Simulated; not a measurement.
The compound is FeSe2 (1T sheet).

The cell holds 3 atoms: 1 Fe and 2 Se. Cell: a = 3.345 Å, b = 3.345 Å, c = 29.711 Å, α = 90.0°, β = 90.0°, γ = 120.0°. Vacuum lies along c.

```
Fe Se
1.0
     0.00000   -2.36524    2.36524
     2.36524    0.00000   -2.36524
    17.15388   17.15388   17.15388
Fe Se
1 2
Direct
  0.00000 0.00000 0.31900
  0.33333 0.66667 0.36604
  0.66667 0.33333 0.27196
```

The structure was relaxed with PBE. The structure was generated from a model, not taken from a measurement. The runs that relaxed it are not among those shown. The program's search for lower electronic states was switched off, so nothing shows that the state found is the lowest. PAW set soft_2, made with PBE.

A constrained-RPA run (non-magnetic PBE; Fe t2g + anion p, bands v8 to c1, 6×6×1 mesh, medium accuracy) builds 9 functions on bands 6.9 eV wide, with 16.0 electrons in the window. The bare on-site interaction is 21.3 eV and the bare J 0.78 eV.

Q: What U and J survive the screening?

On the Fe t2g shell, U = 3.82 eV (18 % of the bare value), U′ = 2.66 eV, J = 0.57 eV.

The parent state is non-magnetic and the interaction static (zero frequency); U depends on the window and the orbitals, so it belongs to this model alone. A window that holds the anion p bands defines a model with explicit ligands; its U belongs to that model and is not the U of DFT+U.

Run time: 4.6 min on 8 threads of Arm Neoverse V2, shared host (SCF and constrained RPA, PBE, FeSe2, 3 atoms, k-mesh 12×12×1, cutoff 420 eV, screening k-mesh 6×6×1).

[Paths, hosts, dates, memory and timing lines, banners, echoed tables and standing remarks are left out of the program output.]

[Logs are printed without paths, hosts, clocks, repeated set-up lines and the standing remarks that a program may print on its own settings, such as how far it seeks lower states.]

[Runs of the session that timed out or met a known fault of the program may be left out.]

[Hosts, paths, dates, database ids (printed as entryN), source tags and the programs' standing remarks are cut or masked in the printed files.]
